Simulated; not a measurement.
# Hf2NS2 MXene bilayer (AA) in a perpendicular field

Aim: how the Hf2NS2 MXene bilayer (AA) screens a field along its normal, and what the field does to its bands. A positive field points along +c.

Method: plane-wave DFT, r2SCAN-D4, built-in PAW, in the first sound run; inputs show where later runs differ.

**1. The starting structure**

The cell holds 10 atoms: 4 S, 4 Hf and 2 N. Cell: a = 3.217 Å, b = 3.217 Å, c = 61.997 Å, α = 90.0°, β = 90.0°, γ = 120.0°. Regions: layer 1: Hf2NS2 MXene, 5 atoms (2 S, 2 Hf and 1 N); layer 2: Hf2NS2 MXene, 5 atoms (2 S, 2 Hf and 1 N). Vacuum lies along c.

**2. Relaxing the slab**

The starting cell is a guess, so the in-plane lattice and the atoms are relaxed first, with the slab cut off from its images along the normal.

input.yaml

```yaml
crystal:
  lattice:
    - [3.2175, 0.0, 0.0]
    - [-1.60875, 2.7864367367, 0.0]
    - [0.0, 0.0, 61.996898901]
  atoms:
    - { symbol: S, position: [0.3333333333, 0.6666666667, 0.3750187576] }
    - { symbol: Hf, position: [0.6666666667, 0.3333333333, 0.4049345273], spin: 1.0 }
    - { symbol: "N", position: [0.0, 0.0, 0.4254119995] }
    - { symbol: Hf, position: [0.3333333333, 0.6666666667, 0.4458894718], spin: 1.0 }
    - { symbol: S, position: [0.6666666667, 0.3333333333, 0.4758052415] }
    - { symbol: S, position: [0.3333333333, 0.6666666667, 0.5241947585] }
    - { symbol: Hf, position: [0.6666666667, 0.3333333333, 0.5541105282], spin: 1.0 }
    - { symbol: "N", position: [0.0, 0.0, 0.5745880005] }
    - { symbol: Hf, position: [0.3333333333, 0.6666666667, 0.5950654727], spin: 1.0 }
    - { symbol: S, position: [0.6666666667, 0.3333333333, 0.6249812424] }
  periodic: [true, true, false]
magnetization:
  spin_polarized: true
kpoints:
  mp_grid: { grid: [12, 12, 1] }
hamiltonian:
  xc: r2scan
  dispersion: d4
scf:
  occupations: { method: fermi_dirac, width: 0.05 }
  convergence: { dr2_threshold: 1.0e-09 }
relax:
  f_tol: 0.004
  max_steps: 90
  cell: {}
output:
  write_potential: true
  write_density: true
  volumetric_format: npy
```

Run with:

```sh
> dft run input.yaml --threads 4 --pin off --max-ram 12288MiB --backend cpu --events-out ev --progress --plain --runs-dir out
```

Numbers of over 12 decimals in the logs are rounded to 6 here.

What it wrote:

```text
Warning: relax.cell: scf.convergence.dr2_threshold = 1e-9 eV is looser than the 1.5382441645e-10 eV advised for a relaxation that steers and ends on the stress (1e-10 eV for each atom of the cell: 10, times the square of relax.cell.stress_2d_tol = 0.05 N/m over 25.5 Å (the atoms' height at the walk's start and 5 Å past either face), 1.961e-2 GPa, over a crystal's default 0.05). What an SCF threshold leaves in a stress goes as its square root, and in the free energy as the threshold itself, and one threshold admits the most on a small cell: [figures from the program's tests cut] Set scf.convergence.dr2_threshold to 1.5382441645e-10 eV or tighter. [rest of the remark cut]
Engine: dft, aarch64-unknown-linux-gnu
Pseudopotentials: kind: paw
Pseudopotential: S, paw, valence charge 6, recommended cutoff 500 eV (meta_gga), S.paw
Pseudopotential: Hf, paw, valence charge 26, recommended cutoff 500 eV (meta_gga), Hf.paw
Pseudopotential: N, paw, valence charge 5, recommended cutoff 500 eV (meta_gga), N.paw
Functional definition: r2SCAN
  parameter k0 = 0.174
  parameter k1 = 0.065
  parameter a1 = 4.9479
  exchange = r2scan_x(k0 = k0, k1 = k1, a1 = a1)
  correlation = r2scan_c
Crystal: 10 atoms, lattice volume = 555.825 Å³
Basis set: ecut = 500 eV, 14033 PW (Γ), exchange–correlation on 96×96×1920 points (64 copies of the dense FFT grid, shifted against one another)
Bands: 86, of which v1, the nominal top of the filled ones, is band 69 counted from 1 (68 counted from 0)
Symmetry: 12 space group operations
Space group: P-3m1 (ITA 164), of the structure as read, at distance tolerance 8.2e-5 Å
Magnetic group: BNS 164.85 (UNI 1315), of the structure as read, at distance tolerance 8.2e-5 Å
k-points: 19 of 144
Non-local potential: S, projectors of the file, l = 0: 2, l = 1: 2, l = 2: 2
Non-local potential: Hf, projectors of the file, l = 0: 3, l = 1: 2, l = 2: 2, l = 3: 3
Non-local potential: N, projectors of the file, l = 0: 2, l = 1: 2, l = 2: 1
PAW form: soft (Blöchl's): semilocal exchange-correlation on the pseudo side does not see the compensation charge
PAW frozen core: S, regenerated for the run's functional (the file was generated under x = pbe(κ = 0.804, μ = 0.219515), c = pbe(β = 0.066725))
PAW frozen core: Hf, regenerated for the run's functional (the file was generated under x = pbe(κ = 0.804, μ = 0.219515), c = pbe(β = 0.066725))
PAW frozen core: N, regenerated for the run's functional (the file was generated under x = pbe(κ = 0.804, μ = 0.219515), c = pbe(β = 0.066725))
PAW one-centre angular grid: S, 302 points (default); XC on 160 Gauss nodes
PAW one-centre angular grid: Hf, 974 points (default); XC on 160 Gauss nodes
PAW one-centre angular grid: N, 302 points (default); XC on 160 Gauss nodes
Initial density: superposition of atomic densities (neutral atoms: chi_scale 0, normalization atom)
Starting moments: Σ|m| = 4 μB on 4 of 10 sites
Initial wavefunctions: pseudopotential atomic-orbital guess
Functional: x = r2scan, c = r2scan; τ floored in thin density (d = 2e-4 eV/Å³)
SCF iter   1: F=—  HF=-67343.559694 eV  |F-HF|=—  |Δ(HF+E_count)|=         —  Δρ=2.50e-2 (↑2.50e-2 ↓2.38e-2)  dr2=1.63e1  dr2_τ=4.72e-1  dr2_m=2.84e-1  M=0.946 μB ∫|m|=1.516 μB  β_m=0.39  ethr=3.10e-3  ⟨swp⟩=11.2  Hψ=20041  notcnv=0  defer=82
Mixer restart at iter 1: flushing history
preconditioner: auto → LDOS  [metal: Δε(μ)=0.094 eV  Ē_g=17.325 eV  σ=0.050 eV  W_gap=0.39  n_scr=42 (ndim 8)  ℏωp=18.0 eV  f_vac=0.695  D(μ)=3.17/eV (n_scr^D=20)]
spin=Collinear: LDOS preconditioning applied to the charge; magnetization (m = ρ↑ − ρ↓) channel mixes plain (no charge-response kernel on spin).
SCF iter   2: F=—  HF=-67340.963962 eV  |F-HF|=—  |Δ(HF+E_count)|=    2.60e0  Δρ=1.33e-2 (↑1.33e-2 ↓1.17e-2)  dr2=4.29e0  dr2_τ=5.19e-2  dr2_m=1.25e-1  M=0.733 μB ∫|m|=1.349 μB  β_m=0.42  ethr=3.10e-3  ⟨swp⟩=3.7  Hψ=7320  notcnv=0  defer=356  κ⁻¹=1.0e0(r=1)
SCF iter   3: F=—  HF=-67340.549946 eV  |F-HF|=—  |Δ(HF+E_count)|=   4.14e-1  Δρ=6.87e-3 (↑6.87e-3 ↓5.55e-3)  dr2=1.05e0  dr2_τ=6.44e-3  dr2_m=3.08e-2  M=0.509 μB ∫|m|=1.025 μB  β_m=0.54  ethr=3.10e-3  ⟨swp⟩=2.9  Hψ=6394  notcnv=0  defer=372  κ⁻¹=6.6e-2(r=2)
SCF iter   4: F=—  HF=-67340.728425 eV  |F-HF|=—  |Δ(HF+E_count)|=   1.78e-1  Δρ=3.55e-3 (↑3.55e-3 ↓3.03e-3)  dr2=1.88e-1  dr2_τ=2.68e-3  dr2_m=5.60e-3  M=0.302 μB ∫|m|=0.672 μB  β_m=1.00  ethr=7.58e-4  ⟨swp⟩=2.9  Hψ=6422  notcnv=0  defer=372  κ⁻¹=2.0e-2(r=3)
SCF iter   5: F=—  HF=-67340.861915 eV  |F-HF|=—  |Δ(HF+E_count)|=         —  Δρ=1.44e-3 (↑1.44e-3 ↓1.31e-3)  dr2=1.70e-2  dr2_τ=7.09e-4  dr2_m=3.24e-3  M=0.025 μB ∫|m|=0.162 μB  β_m=0.33  ethr=1.36e-4  ⟨swp⟩=3.3  Hψ=7122  notcnv=0  defer=372  κ⁻¹=2.0e-2(r=3)
SCF iter   6: F=—  HF=-67340.859556 eV  |F-HF|=—  |Δ(HF+E_count)|=   2.36e-3  Δρ=9.35e-4 (↑8.82e-4 ↓9.35e-4)  dr2=6.15e-3  dr2_τ=1.40e-4  dr2_m=1.36e-3  M=0.019 μB ∫|m|=0.137 μB  β_m=0.30  ethr=1.23e-5  ⟨swp⟩=3.2  Hψ=6548  notcnv=0  defer=366  κ⁻¹=2.7e-4(r=4)
SCF iter   7: F=—  HF=-67340.860941 eV  |F-HF|=—  |Δ(HF+E_count)|=   1.38e-3  Δρ=3.04e-4 (↑3.04e-4 ↓2.60e-4)  dr2=3.16e-4  dr2_τ=1.55e-5  dr2_m=2.73e-4  M=0.011 μB ∫|m|=0.070 μB  β_m=0.30  ethr=4.46e-6  ⟨swp⟩=3.2  Hψ=7168  notcnv=0  defer=366  κ⁻¹=5.0e-5(r=5)
SCF iter   8: F=—  HF=-67340.861698 eV  |F-HF|=—  |Δ(HF+E_count)|=   7.57e-4  Δρ=1.93e-4 (↑1.93e-4 ↓1.41e-4)  dr2=7.71e-5  dr2_τ=2.18e-6  dr2_m=1.16e-4  M=0.009 μB ∫|m|=0.048 μB  β_m=0.32  ethr=2.29e-7  ⟨swp⟩=3.7  Hψ=8165  notcnv=0  defer=362  κ⁻¹=3.7e-6(r=6)
SCF iter   9: F=—  HF=-67340.862221 eV  |F-HF|=—  |Δ(HF+E_count)|=   5.23e-4  Δρ=8.13e-5 (↑8.13e-5 ↓6.43e-5)  dr2=2.50e-5  dr2_τ=5.75e-7  dr2_m=1.95e-5  M=0.007 μB ∫|m|=0.024 μB  β_m=0.49  ethr=5.59e-8  ⟨swp⟩=3.8  Hψ=7991  notcnv=0  defer=362  κ⁻¹=8.0e-7(r=7)
SCF iter  10: F=—  HF=-67340.862319 eV  |F-HF|=—  |Δ(HF+E_count)|=   9.85e-5  Δρ=4.07e-5 (↑4.07e-5 ↓2.94e-5)  dr2=7.45e-6  dr2_τ=2.78e-7  dr2_m=3.53e-6  M=0.004 μB ∫|m|=0.010 μB  β_m=0.44  ethr=1.81e-8  ⟨swp⟩=3.5  Hψ=7636  notcnv=0  defer=356  κ⁻¹=2.8e-7(r=8)
SCF iter  11: F=—  HF=-67340.862353 eV  |F-HF|=—  |Δ(HF+E_count)|=   3.33e-5  Δρ=1.75e-5 (↑1.63e-5 ↓1.75e-5)  dr2=1.47e-6  dr2_τ=5.01e-8  dr2_m=8.89e-7  M=0.001 μB ∫|m|=0.004 μB  β_m=0.54  ethr=5.40e-9  ⟨swp⟩=3.4  Hψ=7660  notcnv=0  defer=356  κ⁻¹=3.4e-7(r=8)
SCF iter  12: F=—  HF=-67340.862361 eV  |F-HF|=—  |Δ(HF+E_count)|=   8.66e-6  Δρ=5.85e-6 (↑5.85e-6 ↓5.55e-6)  dr2=2.07e-7  dr2_τ=4.82e-9  dr2_m=7.30e-8  M=0.000 μB ∫|m|=0.001 μB  β_m=0.56  ethr=1.06e-9  ⟨swp⟩=3.8  Hψ=8132  notcnv=0  defer=356  κ⁻¹=5.4e-7(r=8)
[...]
SCF iter   3: F=—  HF=-67343.383236 eV  |F-HF|=—  |Δ(HF+E_count)|=   2.21e-5  Δρ=1.82e-5 (↑1.82e-5 ↓1.82e-5)  dr2=9.18e-7  dr2_τ=3.77e-7  dr2_m=4.24e-12  M=0.000 μB ∫|m|=0.000 μB  β_m=0.58  ethr=1.15e-9  ⟨swp⟩=3.1  Hψ=6171  notcnv=0  κ⁻¹=1.7e-2(r=2)
SCF iter   4: F=—  HF=-67343.383271 eV  |F-HF|=—  |Δ(HF+E_count)|=   3.50e-5  Δρ=5.62e-6 (↑5.62e-6 ↓5.62e-6)  dr2=1.08e-7  dr2_τ=3.65e-8  dr2_m=1.40e-13  M=0.000 μB ∫|m|=0.000 μB  β_m=0.30  ethr=6.65e-10  ⟨swp⟩=4.0  Hψ=8137  notcnv=0  κ⁻¹=5.5e-3(r=3)
SCF iter   5: F=—  HF=-67343.383278 eV  |F-HF|=—  |Δ(HF+E_count)|=   6.83e-6  Δρ=9.31e-7 (↑9.31e-7 ↓9.29e-7)  dr2=9.73e-9  dr2_τ=3.65e-10  dr2_m=2.37e-13  M=0.000 μB ∫|m|=0.000 μB  β_m=0.30  ethr=7.85e-11  ⟨swp⟩=4.0  Hψ=8447  notcnv=0  κ⁻¹=4.5e-4(r=4)
SCF iter   6: F=—  HF=-67343.383278 eV  |F-HF|=—  |Δ(HF+E_count)|=   3.57e-8  Δρ=3.59e-7 (↑3.59e-7 ↓3.59e-7)  dr2=1.12e-9  dr2_τ=5.19e-11  dr2_m=5.99e-14  M=0.000 μB ∫|m|=0.000 μB  β_m=0.30  ethr=7.05e-12  ⟨swp⟩=3.1  Hψ=7478  notcnv=0  κ⁻¹=9.0e-5(r=5)
SCF iter   7: F=—  HF=-67343.383278 eV  |F-HF|=—  |Δ(HF+E_count)|=   8.25e-9  Δρ=1.73e-7 (↑1.73e-7 ↓1.73e-7)  dr2=2.78e-10  dr2_τ=1.19e-11  dr2_m=1.76e-14  M=0.000 μB ∫|m|=0.000 μB  β_m=0.30  ethr=1.00e-12  ⟨swp⟩=3.2  Hψ=7497  notcnv=0  κ⁻¹=1.4e-5(r=6)
SCF iter   8: F=-67343.383278 eV  HF=-67343.383278 eV  |F-HF|=2.91e-11  |Δ(HF+E_count)|=   3.09e-9  Δρ=4.57e-8 (↑4.55e-8 ↓4.57e-8)  dr2=3.83e-11  dr2_τ=4.37e-13  dr2_m=1.52e-15  M=0.000 μB ∫|m|=0.000 μB  ethr=1.00e-12  ⟨swp⟩=13.3  Hψ=28787  notcnv=0
the starting moments were not kept: the SCF closed with an absolute magnetisation of 6.4e-8 μB, where they sum to 4 μB in size (4 sites). That is at most 0.1 of that sum. Measured as dr2_m measures the in/out step, that magnetisation stands 1.6e-16 eV from none, at or under the dr2_threshold of 1.0e-9 eV: it is no larger than a step whose dr2_m would equal this threshold.
SCF 8 converged in 8 iterations: F = -67343.383278 eV  dr2 = 3.83e-11
relax step   8: F+E_penalty+E_count = -67343.38327767 eV  Δ(F+E_penalty+E_count) = -3.559e-3 eV  max|allowed force component| = 3.444e-3 eV/Å  Δτ_max = 0.0000 Å  P = +0.038 N/m  Ω = 619.229 Å³  fix = [c, alpha, beta]  reactions: c +0.000 N/m  stress off target by 3.79e-2 N/m on what of the cell is left free  SCF on the basis re-selected at this cell (its energy is not comparable with the rows above)  (8 SCF iters)
basis re-selected at this cell: Δ(F+E_penalty+E_count) = -3.559e-3 eV, ΔP = +0.025 N/m vs the last step (what re-selecting the basis moved, of the pressure what is left beyond the Pulay correction that the steps carried, after the strain that the cell walked since its last selection, with what the two solves' SCF thresholds leave and, on support functions, any second-order correction that the steps lacked; it is no measure of the basis error at this ecutwfc). The dense FFT grid was sized anew with the basis: this SCF ran on 25×25×480 points, the steps before it on 24×24×480, so part of this shift can come from that change (see relax.cell in the input reference). [rest of the remark cut]
WARN: The output density's exchange-correlation potential varies sharply where the density is thin. Do not read a vacuum level from v_tot or v_xc, or from such a field of the output density. On a cell that repeats whose density bears no net charge and no dipole along the vacuum's axis use v_es (v_loc + v_h of the components); under efield.dipole_correction with no amplitude use v_es + v_field, which holds any externa [...]
SCF converged after 8 iterations
Stability not checked: this state was not tested for a lower state beside it, because the mixer in use, unlike msr1, does not test its closes by its own steps (another_mixer; see scf.mixing.algorithm and scf.lower_state_search)
Magnetization: 0.0000 μB (69.0000 up, 69.0000 down)
Absolute magnetization: 0.0000 μB (∫|ρ↑−ρ↓|, with the PAW one-centre terms)
Spin contamination: 0.0000 ħ² per cell (⟨S²⟩ above its minimum at these occupations)
Per-site moments (μB) at R_I (Å): [(-4.737629203316666e-10, 1.028121), (3.843688344428733e-9, 0.964253), (-4.426852171314263e-9, 0.964253), (3.150638759229554e-9, 0.964985), (-4.681956494688793e-11, 1.027828), (-4.681960355491418e-11, 1.027828), (3.150638898468446e-9, 0.964985), (-4.42685222539696e-9, 0.964253), (3.8436882047468564e-9, 0.964253), (-4.737629829218254e-10, 1.028121)]
Free energy (F): -67343.383278 eV
Harris-Foulkes:  -67343.383278 eV  (|F-HF|=2.91e-11)
Internal energy: -67343.356332 eV  (E = F + TS)
E sigma→0 (E₀):  -67343.369805 eV
Entropy (-TS):   -0.026946 eV (-2.695 meV/atom)
Fermi energy:    -5.589996 eV
--- Per-component energies (eV) ---
  E_band       = -3104.373174
  E_kinetic    = 2383.985957
  E_local      = -1772550.199490  (includes V_loc(G=0)·N_el)
  E_nonlocal   = -4789.544632
  E_hartree    = 883930.264389
  E_xc         = -1623.759360
  E_vxc        = -1725.172867  (∫ρ·V_xc dr)
  E_paw        = -30501.831845  (= ΣΔE_a)
  E_vpaw       = 5631.049225  (= ΣTr[D̂ρ^β])
  E_aug_tail   = 0.000033  (compensation charges beyond the density's cutoff)
  E_vtau       = 84.981849  (kinetic-family band-sum trace: ∫τ·v_τ [+ j·A + Jᵃ·Aᵃ] dr)
  E_ewald      = 855807.816427
  E_disp       = -0.875702  (pairwise vdW)
  E_core_change = 0.787891  (= ΣΔE_core)
  E_smearing   = -0.026946  (= −TS)
  E_closure    = 0.000000  (closes the sum)
  Σ components = -67343.383278   (vs F -67343.383278, Δ=0.00e0)
--- Forces (eV/Å), atoms counted from 1 ---
  atom   1  S     -0.00000000    -0.00000000    -0.00001010
  atom   2  Hf     0.00000000     0.00000000    -0.00344450
  atom   3  N      0.00000000     0.00000000     0.00062778
  atom   4  Hf    -0.00000000     0.00000000     0.00096672
  atom   5  S      0.00000000     0.00000000     0.00326449
  atom   6  S      0.00000000    -0.00000000    -0.00326449
  atom   7  Hf     0.00000000    -0.00000000    -0.00096672
  atom   8  N      0.00000000    -0.00000000    -0.00062778
  atom   9  Hf     0.00000000     0.00000000     0.00344450
  atom  10  S     -0.00000000     0.00000000     0.00001010
  max |Σ_I F_I| component: 9.50e-18 eV/Å
--- 2D stress c σ (N/m, compression-positive) ---
        0.037939       0.000000       0.000000
        0.000000       0.037939       0.000000
        0.000000       0.000000       0.000000
  P = ½ c Tr σ = 0.0379 N/m
--- Band table (eV; the first three rows and the last of 38) ---
  k-point 0 ↑: bands = [... 65 lower, -6.7301, -6.6985, -6.6985, -4.9418, -4.9418, -4.9347, -4.9347, -4.5794, ... 13 higher]
  k-point 1 ↑: bands = [... 65 lower, -7.2604, -6.9835, -6.9494, -5.0903, -5.0487, -4.6432, -4.6295, -4.4020, ... 13 higher]
  k-point 2 ↑: bands = [... 65 lower, -7.4054, -7.3730, -7.3327, -5.6375, -5.5377, -4.1012, -4.0823, -3.9876, ... 13 higher]
  k-point 18 ↓: bands = [... 65 lower, -8.8659, -8.7489, -8.7489, -4.0507, -4.0507, -4.0145, -4.0145, -3.4377, ... 13 higher]
  the weakly bound empty levels are not read free of the cell's end (no_gap_told)
--- Relaxed structure (7 steps of the walk, 7 accepted, 1 SCFs on fresh bases) ---
  F+E_penalty+E_count = -67343.38327767 eV   max|allowed force component| = 3.444e-3 eV/Å   (the final SCF, on the basis selected at the relaxed cell)
  cell:  # Å, volume = 619.2292 Å³
    - [3.396061, 0.0, 0.0]
    - [-1.698030, 2.941075, 0.0]
    - [0.0, 0.0, 61.996898901]
  atoms:
    - { symbol: S, position: [0.333333, 0.666667, 0.383809] }
    - { symbol: Hf, position: [0.666667, 0.333333, 0.408629] }
    - { symbol: N, position: [0, 0, 0.429158] }
    - { symbol: Hf, position: [0.333333, 0.666667, 0.449740] }
    - { symbol: S, position: [0.666667, 0.333333, 0.474541] }
    - { symbol: S, position: [0.333333, 0.666667, 0.525459] }
    - { symbol: Hf, position: [0.666667, 0.333333, 0.550260] }
    - { symbol: N, position: [0, 0, 0.570842] }
    - { symbol: Hf, position: [0.333333, 0.666667, 0.591371] }
    - { symbol: S, position: [0.666667, 0.333333, 0.616191] }
```

Elapsed: 14 min, on 4 threads of Arm Neoverse V1, shared host; peak memory 4 GiB; 57 min of CPU time.

The steps of the relaxation:

```
step  energy less that of the first step (eV)  largest force component (eV/Å)  volume (Å³)
   1                                   0.0000                          2.7776       555.82
   2                                  -1.9842                          0.8082       575.78
   3                                  -2.2679                          1.4925       630.18
   4                                  -2.5020                          0.1550       623.44
   5                                  -2.5165                          0.0655       619.55
   6                                  -2.5173                          0.0023       619.10
   7                                  -2.5174                          0.0034       619.23
  8*                                  -2.5209                          0.0034       619.23
```

Relaxation steps marked * repeat the geometry before them on a plane-wave basis chosen anew for their cell, so energy and pressure can jump there.

Forces are held to the 12 operations that the run works with; a distortion that breaks them can't arise in this run.

```
cell as run  before  after  change
      a (Å)   3.217  3.396  +5.5 %
      b (Å)   3.217  3.396  +5.5 %
```

The atoms that moved most (Å, along periodic axes as changes of fractional coordinates times the final cell, across vacuum about the mean position):

```
atom     dx     dy      dz  length
  S1  0.000  0.000   0.545   0.545
 S10  0.000  0.000  -0.545   0.545
 Hf7  0.000  0.000  -0.239   0.239
 Hf4  0.000  0.000   0.239   0.239
  N3  0.000  0.000   0.232   0.232
  N8  0.000  0.000  -0.232   0.232
 Hf9  0.000  0.000  -0.229   0.229
 Hf2  0.000  0.000   0.229   0.229
```

Final coordinates:

```cif
data_structure
_symmetry_space_group_name_H-M 'P 1'
_symmetry_Int_Tables_number 1
_cell_length_a 3.3961
_cell_length_b 3.3961
_cell_length_c 61.9969
_cell_angle_alpha 90.000
_cell_angle_beta 90.000
_cell_angle_gamma 120.000
_cell_volume 619.23
loop_
_atom_site_label
_atom_site_type_symbol
_atom_site_fract_x
_atom_site_fract_y
_atom_site_fract_z
_atom_site_occupancy
S1 S 0.33333 0.66667 0.38381 1
Hf2 Hf 0.66667 0.33333 0.40863 1
N3 N 0.00000 0.00000 0.42916 1
Hf4 Hf 0.33333 0.66667 0.44974 1
S5 S 0.66667 0.33333 0.47454 1
S6 S 0.33333 0.66667 0.52546 1
Hf7 Hf 0.66667 0.33333 0.55026 1
N8 N 0.00000 0.00000 0.57084 1
Hf9 Hf 0.33333 0.66667 0.59137 1
S10 S 0.66667 0.33333 0.61619 1
```

Numbers from this step:

- energy at zero smearing: -67343.3698 eV

The lattice constant a goes from 3.217 to 3.396 Å.

(Part 1 of 4 ends here.)

[Logs are printed without paths, hosts, clocks, repeated set-up lines and the standing remarks that a program may print on its own settings, such as how far it seeks lower states.]

[Hosts, paths, dates, database ids (printed as entryN), source tags and the programs' standing remarks are cut or masked in the printed files.]

[Maps of the electrostatic potential energy from the program leave out the sawtooth potential of an applied field or a dipole correction, so their vacuum need not be flat; planar profiles and work functions include it.]
